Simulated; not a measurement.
# SnH2 (model cell, started as CdI2 type): a soft mode frozen in

Aim: this structure of SnH2 (model cell, started as CdI2 type) is to be tested for unstable modes, and one is followed downhill.

Calculated with an electronic-structure code; DFT PBEsol, scalar-relativistic, plane waves, PAW.

The structure was built from a prototype and need not be the compound's stable phase.

## (1) The starting structure

The structure is trigonal, space group P-3m1 (No. 164). Conventional cell: a = 3.597 Å, b = 3.597 Å, c = 3.141 Å, α = 90.00°, β = 90.00°, γ = 120.00°. Nearest to Sn lie 6 H at 2.19 Å. Nearest to H lie 3 Sn at 2.19 Å. Farther neighbours are not listed.

## (2) Response at finite wavevector

The cell comes from relaxations at this level that are not shown. Stability and thermal properties need the whole zone. Linear response on a 3×3×4 q mesh gives force constants as far as a supercell of that size would.

input.yaml

```yaml
crystal:
  lattice:
    - [3.5965558943, 0.0, 0.0]
    - [-1.7982779471, 3.1147087706, 0.0]
    - [0.0, 0.0, 3.1406510309]
  atoms:
    - { symbol: Sn, position: [0.0, 0.0, 0.0] }
    - { symbol: H, position: [0.3333333333, 0.6666666667, 0.219013677] }
    - { symbol: H, position: [0.6666666667, 0.3333333333, 0.780986323] }
kpoints:
  mp_grid: { grid: [15, 15, 16] }
hamiltonian:
  xc: pbesol
scf:
  occupations: { method: methfessel_paxton, width: 0.2 }
output:
  eigenvalues: true
phonons:
  method: dfpt
  qmesh: [3, 3, 4]
  temperatures: { t_max: 1000, t_step: 50 }
  qpath:
    path:
      - [[0.0, 0.0, 0.0], [0.5, 0.0, 0.0], [0.33333333, 0.33333333, 0.0], [0.0, 0.0, 0.0], [0.0, 0.0, 0.5], [0.5, 0.0, 0.5], [0.33333333, 0.33333333, 0.5], [0.0, 0.0, 0.5]]
      - [[0.5, 0.0, 0.5], [0.5, 0.0, 0.0]]
      - [[0.33333333, 0.33333333, 0.5], [0.33333333, 0.33333333, 0.0]]
    npoints: 10
```

Launch:

```console
$ dft run input.yaml --threads 4 --pin off --max-ram 7168MiB --backend cpu --events-out ev --progress --plain --runs-dir out
```

Numbers of over 12 decimals in the logs are rounded to 6 here.

Output:

```text
Warning: phonons: the dynamical matrix that this run interpolates holds no multipole term above the dipole-dipole one, and a site of this crystal is no centre of inversion, so its interpolated transverse optical and acoustic branches and sound speeds can stay off near Gamma, and the density of states and the thermodynamics with them. What a run solves at a wave vector of phonons.qpoints, Gamma apart, where the deck admits one, is free of this, and under fd what a larger phonons.supercell samples
Engine: dft, aarch64-unknown-linux-gnu
Pseudopotentials: kind: paw
Pseudopotential: Sn, paw, valence charge 14, recommended cutoff 420 eV (normal), Sn.paw
Pseudopotential: H, paw, valence charge 1, recommended cutoff 420 eV (normal), H.paw
Functional definition: PBEsol
  exchange = pbesol_x
  correlation = pbesol_c
Crystal: 3 atoms, lattice volume = 35.182 Å³
Basis set: ecut = 420 eV, 659 PW (Γ), exchange–correlation on 50×50×48 points (8 copies of the dense FFT grid, shifted against one another)
Bands: 12, of which v1, the nominal top of the filled ones, is band 8 counted from 1 (7 counted from 0)
Symmetry: 12 space group operations
k-points: 376 of 3600
Non-local potential: Sn, projectors of the file, l = 0: 2, l = 1: 2, l = 2: 2, l = 3: 2
Non-local potential: H, projectors of the file, l = 0: 2, l = 1: 1
PAW form: soft (Blöchl's): semilocal exchange-correlation on the pseudo side does not see the compensation charge
PAW frozen core: Sn, regenerated for the run's functional, and the local potential with it (the file was generated under x = pbe(κ = 0.804, μ = 0.219515), c = pbe(β = 0.066725))
PAW one-centre angular grid: Sn, 590 points (default); XC on 64 Gauss nodes
PAW one-centre angular grid: H, 110 points (default); XC on 64 Gauss nodes
Initial density: superposition of atomic densities (neutral atoms: chi_scale 0, normalization atom), corrected by the library's trained network
Initial wavefunctions: pseudopotential atomic-orbital guess
Functional: x = pbesol(κ = 0.804, μ = 0.123457), c = pbesol(β = 0.046)
SCF iter   1: F=—  HF=-5979.805767 eV  |F-HF|=—  |Δ(HF+E_count)|=         —  Δρ=7.45e-3  dr2=1.64e-2  ethr=1.77e-3  ⟨swp⟩=4.9  Hψ=23819  notcnv=0
preconditioner: auto → none  [metal: Δε(μ)=0.041 eV  Ē_g=20.446 eV  σ=0.200 eV  W_gap=0.17  n_scr=8 (ndim 8)  ℏωp=25.0 eV  f_vac=0.000  D(μ)=0.42/eV (n_scr^D=0)  sad-step TF]
SCF iter   2: F=—  HF=-5979.800512 eV  |F-HF|=—  |Δ(HF+E_count)|=   5.26e-3  S|Δr|=    0.00e0  Δρ=3.87e-3  dr2=5.03e-3  ethr=1.02e-4  ⟨swp⟩=1.2  Hψ=7676  notcnv=0
SCF iter   3: F=—  HF=-5979.798637 eV  |F-HF|=—  |Δ(HF+E_count)|=   1.88e-3  S|Δr|=    0.00e0  Δρ=4.90e-4  dr2=3.95e-5  ethr=3.15e-5  ⟨swp⟩=2.8  Hψ=7159  notcnv=0
SCF iter   4: F=—  HF=-5979.798636 eV  |F-HF|=—  |Δ(HF+E_count)|=   1.10e-6  S|Δr|=    0.00e0  Δρ=2.72e-4  dr2=2.54e-5  ethr=2.47e-7  ⟨swp⟩=2.0  Hψ=7486  notcnv=0
SCF iter   5: F=—  HF=-5979.798620 eV  |F-HF|=—  |Δ(HF+E_count)|=   1.53e-5  S|Δr|=    0.00e0  Δρ=3.48e-5  dr2=3.61e-7  ethr=1.59e-7  ⟨swp⟩=2.0  Hψ=7378  notcnv=0
SCF iter   6: F=—  HF=-5979.798620 eV  |F-HF|=—  |Δ(HF+E_count)|=   2.19e-7  S|Δr|=    0.00e0  Δρ=1.09e-5  dr2=2.73e-8  ethr=2.25e-9  ⟨swp⟩=2.0  Hψ=7456  notcnv=0
SCF iter   7: F=—  HF=-5979.798620 eV  |F-HF|=—  |Δ(HF+E_count)|=   1.61e-8  S|Δr|=    0.00e0  Δρ=2.12e-6  dr2=1.09e-9  ethr=1.70e-10  ⟨swp⟩=2.1  Hψ=6881  notcnv=0
SCF iter   8: F=-5979.798620 eV  HF=-5979.798620 eV  |F-HF|=1.82e-12  |Δ(HF+E_count)|=  6.30e-10  S|Δr|=    0.00e0  Δρ=1.37e-7  dr2=2.77e-12  ethr=1.00e-12  ⟨swp⟩=5.2  Hψ=21824  notcnv=0
SCF 1 converged in 8 iterations: F = -5979.798620 eV  dr2 = 2.77e-12
  greatest PAW one-centre occupation: 0.992 electrons in one spin orbital (limit 2), on the Sn atom at site 0 (counted from 0), in its partial waves of l = 2
Initial density: read from a saved state, or passed on in memory by an earlier SCF of this step, an earlier step, the calling program or the single point that the run made first
iter 1 solved again at ethr=1.36e-7 eV; its pass at ethr=3.10e-3 eV (dr2=2.17e-5 eV) is discarded
SCF iter   1: F=—  HF=-5979.798620 eV  |F-HF|=—  |Δ(HF+E_count)|=         —  Δρ=4.33e-7  dr2=8.88e-11  ethr=1.36e-7  ⟨swp⟩=2.9  Hψ=35371  notcnv=0
eigensolver tolerance schedule: the retry pair's looser diagonalisation over-reported the residual by 244275.05 of it (diagonalisation noise at an unbounded share of the residual, at the tolerance the schedule requests for it); recorded, not acted on — ethr = c·dr2/N_el stays at c = 1.0e-1
preconditioner: auto → none  [metal: Δε(μ)=0.039 eV  Ē_g=20.468 eV  σ=0.200 eV  W_gap=0.16  n_scr=8 (ndim 8)  ℏωp=25.0 eV  f_vac=0.000  D(μ)=0.42/eV (n_scr^D=0)]
SCF iter   2: F=—  HF=-5979.798620 eV  |F-HF|=—  |Δ(HF+E_count)|=   2.50e-8  S|Δr|=    0.00e0  Δρ=4.25e-7  dr2=7.58e-11  ethr=1.00e-12  ⟨swp⟩=3.5  Hψ=10696  notcnv=0
SCF iter   3: F=—  HF=-5979.798620 eV  |F-HF|=—  |Δ(HF+E_count)|=  2.73e-11  S|Δr|=    0.00e0  Δρ=2.23e-7  dr2=2.00e-11  ethr=1.00e-12  ⟨swp⟩=1.0  Hψ=4512  notcnv=0
SCF iter   4: F=-5979.798620 eV  HF=-5979.798620 eV  |F-HF|=9.09e-13  |Δ(HF+E_count)|=  1.18e-11  S|Δr|=    0.00e0  Δρ=5.36e-8  dr2=1.06e-12  ethr=1.00e-12  ⟨swp⟩=3.1  Hψ=13729  notcnv=0
SCF 2 converged in 4 iterations: F = -5979.798620 eV  dr2 = 1.06e-12
phonons: the bands overlap, so this run is a metal and interpolates without the dipole-dipole term. If the crystal is really an insulator or semiconductor, its LO-TO splitting is missing
NSCF: frozen V_eff on 376 k-points
WARN: eigensolver did not converge in 5 slots of this pass, the one above among them; of largest residual over every band (k=8): 1 band(s) unlocked (lowest unlocked band 11, counted from 0; max residual 3.19e-4 eV among the unlocked bands, 3.19e-4 eV over every band); of lowest unlocked band (k=7): band 11
NSCF: frozen V_eff on 968 k-points
DFPT response loops at q = (0, 0, 0) (fractional): preconditioner auto → Kerker (q_TF=auto, 2.393 Å⁻¹) (partly filled bands, converged f_vac=0.000); β = 1.00, the filter's whole step (`scf.mixing.beta` (0.50) is not read by the response loops under this deck's `scf.mixing.preconditioner`; to damp them name `kerker` or `kerker_dos`, under which they read `scf.mixing.beta`, and type it under 1.00, their step now; both keys bind the ground state too); Broyden in place of MSR1
NSCF: frozen V_eff on 3840 k-points
DFPT response loops at q = (0, 0, 0.25) (fractional): mixed as the last ones told, above
NSCF: frozen V_eff on 1936 k-points
DFPT response loops at q = (0, 0, -0.5) (fractional): mixed as the last ones told, above
NSCF: frozen V_eff on 3840 k-points
DFPT response loops at q = (0, 0.333333, 0) (fractional): mixed as the last ones told, above
NSCF: frozen V_eff on 3840 k-points
DFPT response loops at q = (0, 0.333333, 0.25) (fractional): mixed as the last ones told, above
NSCF: frozen V_eff on 3840 k-points
DFPT response loops at q = (0, 0.333333, -0.5) (fractional): mixed as the last ones told, above
NSCF: frozen V_eff on 3840 k-points
DFPT response loops at q = (0, 0.333333, -0.25) (fractional): mixed as the last ones told, above
NSCF: frozen V_eff on 3630 k-points
DFPT response loops at q = (0.333333, 0.333333, 0) (fractional): mixed as the last ones told, above
NSCF: frozen V_eff on 7200 k-points
DFPT response loops at q = (0.333333, 0.333333, 0.25) (fractional): mixed as the last ones told, above
NSCF: frozen V_eff on 3630 k-points
DFPT response loops at q = (0.333333, 0.333333, -0.5) (fractional): mixed as the last ones told, above
SCF converged after 8 iterations
Stability not checked: this state was not tested for a lower state beside it, because cold or Methfessel-Paxton smearing, or corrected tetrahedra, fill the levels in a way that the test cannot read (fill_not_monotonic; see scf.lower_state_search)
Free energy (F): -5979.798620 eV
Harris-Foulkes:  -5979.798620 eV  (|F-HF|=1.82e-12)
Internal energy: -5979.798292 eV  (E = F + TS)
E sigma→0 (E₀):  -5979.798538 eV
Entropy (-TS):   -0.000328 eV (-0.109 meV/atom)
Fermi energy:    8.289051 eV
Step filling:    the computed levels leave a gap of 0.0032 eV = 0.0 smearing widths at the electron count; against every level under it full and every level over it empty, smearing changes F+E_penalty+E_count by -0.329 meV and its σ→0 estimate by -0.247 meV
--- Per-component energies (eV) ---
  E_band       = -109.298356
  E_kinetic    = 212.322686
  E_local      = -957.600475  (includes V_loc(G=0)·N_el)
  E_nonlocal   = -28.051176
  E_hartree    = 568.912310
  E_xc         = -396.830852
  E_vxc        = -119.731394  (∫ρ·V_xc dr)
  E_paw        = -4064.961151  (= ΣΔE_a)
  E_vpaw       = -354.060426  (= ΣTr[D̂ρ^β])
  E_aug_tail   = -0.002145  (compensation charges beyond the density's cutoff)
  E_ewald      = -1313.872329
  E_core_change = 0.284840  (= ΣΔE_core)
  E_smearing   = -0.000328  (= −TS)
  E_closure    = -0.000000  (closes the sum)
  Σ components = -5979.798620   (vs F -5979.798620, Δ=0.00e0)
--- Band table (eV; the first three rows and the last of 376) ---
  k-point 0: bands = [... 4 lower, -12.9443, -3.2824, 7.5550, 11.8186, 12.2061, 12.2061, 14.6591, 16.1721]
  k-point 1: bands = [... 4 lower, -12.9477, -3.2266, 7.4214, 11.8319, 12.2678, 12.2678, 13.8579, 16.5515]
  k-point 2: bands = [... 4 lower, -12.9572, -3.0595, 7.0040, 11.8402, 12.4498, 12.4498, 12.9677, 16.6984]
  k-point 375: bands = [... 4 lower, -12.8666, 4.1874, 4.1874, 4.2354, 6.7005, 10.1335, 10.1335, 19.9103]
--- Phonons (Γ-DFPT): 4 representative perturbations + reference (Σ response iterations 13) ---
  ASR residual: 2.372e-4 → 0.000e0 eV/Å²; symmetrization residual: 2.972e-7 eV/Å²
  ASR residual per site (eV/Å²): 2.37e-4 3.72e-5 3.72e-5
  Γ frequencies (cm⁻¹): -280.57 -280.57 0.00 0.00 0.00 454.36 780.91 815.16 815.16
--- Phonons (arbitrary-q DFPT): 10 irreducible q on the 3×3×4 mesh ---
  q = [0.0000, 0.0000, 0.0000] (star 1, of the zone-centre solve; hermiticity 3.95e-7, symmetrization 2.06e-10): -280.57 -280.57 -0.00 0.00 0.00 454.36 780.91 815.16 815.16
  q = [0.0000, 0.0000, 0.2500] (star 2, 4 solved perturbations in 5312 linear systems a pass and spin channel, the states on 1920 of 3600 k-point pairs; hermiticity 1.37e-7, symmetrization 4.61e-9): -106.88 -106.88 76.03 117.49 117.49 564.43 775.29 780.35 780.35
  q = [0.0000, 0.0000, -0.5000] (star 1, 4 solved perturbations in 2688 linear systems a pass and spin channel, the states on 968 of 3600 k-point pairs; hermiticity 1.18e-7, symmetrization 2.53e-9): -61.20 -61.20 120.85 314.28 314.28 681.02 762.14 796.85 796.85
  q = [0.0000, 0.3333, 0.0000] (star 6, 6 solved perturbations on 1920 of 3600 k-point pairs; hermiticity 6.54e-8, symmetrization 2.65e-10): 23.69 25.71 128.12 435.23 458.24 504.01 650.81 790.73 801.76
  q = [0.0000, 0.3333, 0.2500] (star 6, 6 solved perturbations on 1920 of 3600 k-point pairs; hermiticity 7.70e-8, symmetrization 1.93e-10): -23.61 69.30 112.14 337.37 504.04 555.26 676.95 779.81 791.00
  q = [0.0000, 0.3333, -0.5000] (star 6, 6 solved perturbations on 1920 of 3600 k-point pairs; hermiticity 7.99e-8, symmetrization 1.06e-10): -36.41 92.76 123.41 450.60 490.80 547.16 712.08 744.49 802.26
  q = [0.0000, 0.3333, -0.2500] (star 6, 6 solved perturbations on 1920 of 3600 k-point pairs; hermiticity 7.92e-8, symmetrization 1.83e-10): -20.65 57.44 125.67 317.64 518.31 550.69 694.08 754.71 783.26
  q = [0.3333, 0.3333, 0.0000] (star 2, 4 solved perturbations in 4892 linear systems a pass and spin channel, the states on 1815 of 3600 k-point pairs; hermiticity 5.64e-8, symmetrization 3.35e-9): -580.59 14.09 110.41 110.41 481.46 481.46 693.86 719.45 719.45
  q = [0.3333, 0.3333, 0.2500] (star 4, 4 solved perturbations in 9664 linear systems a pass and spin channel, the states on 3600 of 3600 k-point pairs; hermiticity 5.55e-8, symmetrization 2.97e-8): -215.11 97.94 97.94 102.29 414.59 414.59 670.60 741.12 741.12
  q = [0.3333, 0.3333, -0.5000] (star 2, 4 solved perturbations in 4892 linear systems a pass and spin channel, the states on 1815 of 3600 k-point pairs; hermiticity 7.62e-8, symmetrization 6.64e-9): -53.95 74.43 74.43 311.53 339.11 339.11 667.46 753.64 753.64
  sum rule: each row above includes the acoustic sum rule's correction from the zone centre's row sums; it moved no ω² by more than (3.17 cm⁻¹)²
  mesh force constants: q→R imaginary residual 0.00e0; ASR residual 2.372e-4 → 0.000e0 eV/Å²; symmetrization residual 2.220e-15 eV/Å²
  interpolated dispersion: 93 rows × 9 modes
  density of states and harmonic sums: on the 21×21×20 q-mesh, interpolated from the force constants of a 3×3×4 supercell (no non-analytic term)
  largest difference from the sums on the solved wave vectors: F 4.25e-2 eV, S 5.44e-5 and C_V 1.44e-5 eV/K
  zero-point energy: 0.226461 eV/cell   skipped modes (ω ≤ 0): 801, of them read as no rigid motion or as one in doubt: 798 (8.866e-1 modes/cell left out, lowest -580.59 cm⁻¹)   left out of the sums: 9.86e-2 of the cell's modes: C_V's classical limit lies that fraction below 3 k_B per atom; for a crystal, a wire or a layer, F and S can be off by more, and a phonons.interpolated_qmesh denser along its periods is the remedy for the sampling
```

Elapsed: 9.6 min, on 4 threads of Arm Neoverse V2, shared host; peak memory 3.6 GiB; 37 min of CPU time.

The column dr2 measures how far the density is from self-consistency, as an energy; F and HF (Harris–Foulkes) agree once it is small.

This step gave:

```
volume per atom                                         : 11.73 Å³
gap on the k-mesh                                       : 0 eV
sum-rule residual before enforcement                    : 2.37e-4 eV/Å²
lowest frequency on the path                            : -580.6 cm⁻¹
point group                                             : -3m
highest frequency on the path or at a solved wavevector : 856.4 cm⁻¹
highest optical mode at the zone centre (no LO-TO term) : 815.2 cm⁻¹
lowest optical zone-centre mode                         : -280.6 cm⁻¹
lowest mode on the q mesh (acoustic modes at Γ apart)   : -580.6 cm⁻¹
```

Frequencies (cm⁻¹) solved at each irreducible wavevector; negative means imaginary. Frequencies by wavevector, by row:

```tsv
q in reciprocal lattice units	star	mode 1	mode 2	mode 3	mode 4	mode 5	mode 6	mode 7	mode 8	mode 9
0 0 0	1	-280.6	-280.6	0	0	0	454.4	780.9	815.2	815.2
0 0 0.25	2	-106.9	-106.9	76	117.5	117.5	564.4	775.3	780.4	780.4
0 0 -0.5	1	-61.2	-61.2	120.8	314.3	314.3	681	762.1	796.9	796.9
0 0.3333 0	6	23.7	25.7	128.1	435.2	458.2	504	650.8	790.7	801.8
0 0.3333 0.25	6	-23.6	69.3	112.1	337.4	504	555.3	677	779.8	791
0 0.3333 -0.5	6	-36.4	92.8	123.4	450.6	490.8	547.2	712.1	744.5	802.3
0 0.3333 -0.25	6	-20.6	57.4	125.7	317.6	518.3	550.7	694.1	754.7	783.3
0.3333 0.3333 0	2	-580.6	14.1	110.4	110.4	481.5	481.5	693.9	719.5	719.5
0.3333 0.3333 0.25	4	-215.1	97.9	97.9	102.3	414.6	414.6	670.6	741.1	741.1
0.3333 0.3333 -0.5	2	-54	74.4	74.4	311.5	339.1	339.1	667.5	753.6	753.6
```

Interpolated from a 3×3×4 q mesh. The phonon branches at the labelled points (cm⁻¹):

```tsv
point	branch 1	branch 2	branch 3	branch 4	branch 5	branch 6	branch 7	branch 8	branch 9
Γ	-281	-281	0	0	0	454	781	815	815
halfway	-19	26	108	350	396	522	683	796	840
M	17	33	82	319	463	600	675	730	744
halfway	-387	18	66	152	443	574	672	730	747
K	-581	14	110	110	482	482	694	720	720
halfway	24	31	116	321	483	498	632	782	850
Γ	-281	-281	0	0	0	454	781	815	815
halfway	-107	-107	76	118	118	564	775	780	780
A	-61	-61	121	314	314	681	762	797	797
halfway	-44	92	119	483	495	564	720	780	789
L	-82	-27	136	321	463	607	669	724	794
halfway	-87	39	125	303	399	492	668	754	770
H	-54	74	74	312	339	339	668	754	754
halfway	-34	102	114	479	492	534	710	751	807
A	-61	-61	121	314	314	681	762	797	797
jump to L	-82	-27	136	321	463	607	669	724	794
halfway	13	64	113	329	446	610	680	720	767
M	17	33	82	319	463	600	675	730	744
jump to H	-54	74	74	312	339	339	668	754	754
halfway	-215	98	98	102	415	415	671	741	741
K	-581	14	110	110	482	482	694	720	720
```

The phonon branches as a text plot (rows in cm⁻¹):

```
    826 |****        ********    *** **       ******
    767 |********** ****************** *******  **************
    707 |  ** *******            ** *****    ****  ******** * ***
    647 |    * ***   ***       **  *    *****    ** **   *** **
    587 |      ***   *        *     *  ***      *   *******
    527 |   * *   * * **     *       **        *
    467 |*** ********  ******       ***** *   ****  *******    **
    407 |   ***      **            *  *  *** * * **          **
    347 |  **  *       *          *    **  ****   * *********
    288 |  *          * *       **       ****      *       *
    228 |       *              *                            *
    168 |        *      *
    108 |  *****  ******      ************** ********************
     48 |*********   ****** ***    **     ***    *    *****   ***
    -12 |****  *  ***    ****        *****    **  * ***   *
    -72 |       *       *      ******  *******  *****      **
   -132 | *                   *
   -191 | *              *   *                               *
   -251 |*           *    ***
   -311 |                                                     *
   -371 |        *
   -431 |
   -491 |         *                                            *
   -551 |          **                                           *
         Γ     M   K       Γ     A      L   H     A|L    M|H    K
```

Symmetry leaves 10 wavevectors to solve. The lowest mode among them, the acoustic zeros apart, lies at q = (0.333, 0.333, 0) and is imaginary, 580.6i cm⁻¹, so the energy falls along it.

## (3) The mode frozen in, largest atomic shift 0 Å

The mode followed lies at Γ with frequency 280.6i cm⁻¹ and is 2-fold degenerate, one of the unstable modes though not the softest. At small amplitude the distorted cell has space group no. 8 by a symmetry search on the positions. The undistorted cell that holds it gives the zero of energy on the same k mesh.

input.yaml, the sections that differ from step 2:

```yaml
output:
  forces: true
  stress: true
  eigenvalues: true
# crystal, kpoints, hamiltonian, scf: as in step 2
# phonons: removed
```

Output:

```text
[...]
Crystal: 3 atoms, lattice volume = 35.182 Å³
Basis set: ecut = 420 eV, 659 PW (Γ), exchange–correlation on 50×50×48 points (8 copies of the dense FFT grid, shifted against one another)
Bands: 12, of which v1, the nominal top of the filled ones, is band 8 counted from 1 (7 counted from 0)
Symmetry: 12 space group operations
[...]
k-points: 376 of 3600
[...]
--- Band table (eV; the first three rows and the last of 376) ---
  k-point 0: bands = [... 4 lower, -12.9447, -3.2824, 7.5550, 11.8185, 12.2061, 12.2061, 14.6591, 16.1721]
  k-point 1: bands = [... 4 lower, -12.9481, -3.2266, 7.4214, 11.8318, 12.2678, 12.2678, 13.8579, 16.5515]
  k-point 2: bands = [... 4 lower, -12.9576, -3.0596, 7.0040, 11.8402, 12.4497, 12.4497, 12.9677, 16.6984]
  k-point 375: bands = [... 4 lower, -12.8670, 4.1874, 4.1874, 4.2353, 6.7005, 10.1335, 10.1335, 19.9103]
[key lines of the parts left out:]
SCF converged after 6 iterations
Free energy (F): -5979.798620 eV
Fermi energy:    8.289023 eV
P = ⅓ Tr σ = -0.0026 GPa (-0.026 kbar)
```

The job ended after 1.8 s (4 threads; peak memory 0.44 GiB).

This step gave:

- pressure: -0.002569 GPa
- energy from the undistorted cell: 0 meV/atom

The run ends at a pressure of 0.00 GPa.

(Part 1 of 3 ends here.)

[Logs are printed without paths, hosts, clocks, repeated set-up lines and the standing remarks that a program may print on its own settings, such as how far it seeks lower states.]

[Hosts, paths, dates, database ids (printed as entryN), source tags and the programs' standing remarks are cut or masked in the printed files.]
